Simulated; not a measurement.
# SiSn2 (model cell, started as antifluorite), mode at q = (0, 0.25, 0.25) of 10.8i cm⁻¹, pattern of space group no. 63: energy from the parent against largest atomic shift, fitted and tested on a withheld row

System: SiSn2 (model cell, started as antifluorite), mode at q = (0, 0.25, 0.25) of 10.8i cm⁻¹, pattern of space group no. 63, 4 Si and 8 Sn in the cell. Cell as run: a = 4.824, b = 4.824, c = 13.644 Å, angles 90.0, 90.0, 90.0°, 12 atoms. From the study “What SiSn2 (model cell, started as antifluorite) distorts into”.

Method: DFT PBE, scalar-relativistic, plane waves, PAW. Settings shared by all rows: cutoff 420 eV, Methfessel-Paxton occupations, smearing width 0.2 eV. How so shallow a well moves with the k mesh was not tested. Each path keeps the symmetry of its pattern, so a lower phase may lie along a pattern not tried. Spin-orbit coupling is left out, which can matter for the heavy elements here. The starting cell was built on a prototype and not taken from a measurement, so the phase need not exist.

The table, with one value held back:

```csv
largest atomic shift (Å),energy from the parent (meV/atom)
0,0.000
0.04,-0.007
0.08,-0.026
0.14,-0.059
0.22,-0.038
0.32,0.330
0.45,2.021
0.6,?
```

Q: Choose a law, fit it, and give the withheld energy from the parent (largest atomic shift = 0.6 Å).

**Law.** Measured from the parent, where it is zero, the energy is expanded in even powers of the amplitude, as for a mode whose two signs are alike. In symbols, E = c2 u² + c4 u⁴ + c6 u⁶, with energy from the parent in meV/atom.

**Fit.** Least squares on 6 rows gives c2 = -4.58389, c4 = 80.6407 and c6 = -43.0565.

```csv
largest atomic shift (Å),computed,fit,computed − fit
0.04,-0.007,-0.0071,0.0001
0.08,-0.026,-0.0260,0.0000
0.14,-0.059,-0.0592,0.0002
0.22,-0.038,-0.0378,-0.0002
0.32,0.330,0.3300,0.0000
0.45,2.021,2.0210,0.0000
```

The quadratic term is negative, so the parent is unstable along this mode; the fit's minimum lies at u = 0.171 Å, 0.0662 meV/atom down.

**Prediction.** At largest atomic shift = 0.6 Å the law predicts 6.7920 meV/atom. The computed value is 6.639 meV/atom, 0.1530 below the prediction (2.3 % of it). The row lies beyond the fitted rows, so this is an extrapolation. The miss is 1300 times the rms residual of the fit, 0.0001.

So the prediction fails: the law follows the fitted rows but not this one.

Measured cost of this study's runs, whether or not they are used above (PBE, SiSn2, cutoff 420 eV), all on 4 threads of Arm Neoverse V2, shared host:

| run | atoms | charge | k-mesh | q-mesh | runs | wall time |
| --- | --- | --- | --- | --- | --- | --- |
| SCF | 3 | 0 | 6×6×6 | – | 1 | 0.57 s |
| cell relaxation | 3 | 0 | 12×12×12 | – | 2 | 5 to 7.4 s each |
| DFPT phonons | 3 | 0 | 12×12×12 | – | 1 | 20 s |
| DFPT phonons | 3 | 0 | 12×12×12 | 4×4×4 | 1 | 15 min |
| SCF | 12 | 0 | 8×6×4 | – | 7 | 15 to 20 s each |
| cell relaxation | 12 | 0 | 8×6×4 | – | 1 | 6.5 min |
| SCF | 12 | 0 | 8×8×4 | – | 8 | 11 to 20 s each |
| SCF | 12 | -1 | 8×8×4 | – | 1 | 18 s |

[Logs are printed without paths, hosts, clocks, repeated set-up lines and the standing remarks that a program may print on its own settings, such as how far it seeks lower states.]

[Hosts, paths, dates, database ids (printed as entryN), source tags and the programs' standing remarks are cut or masked in the printed files.]
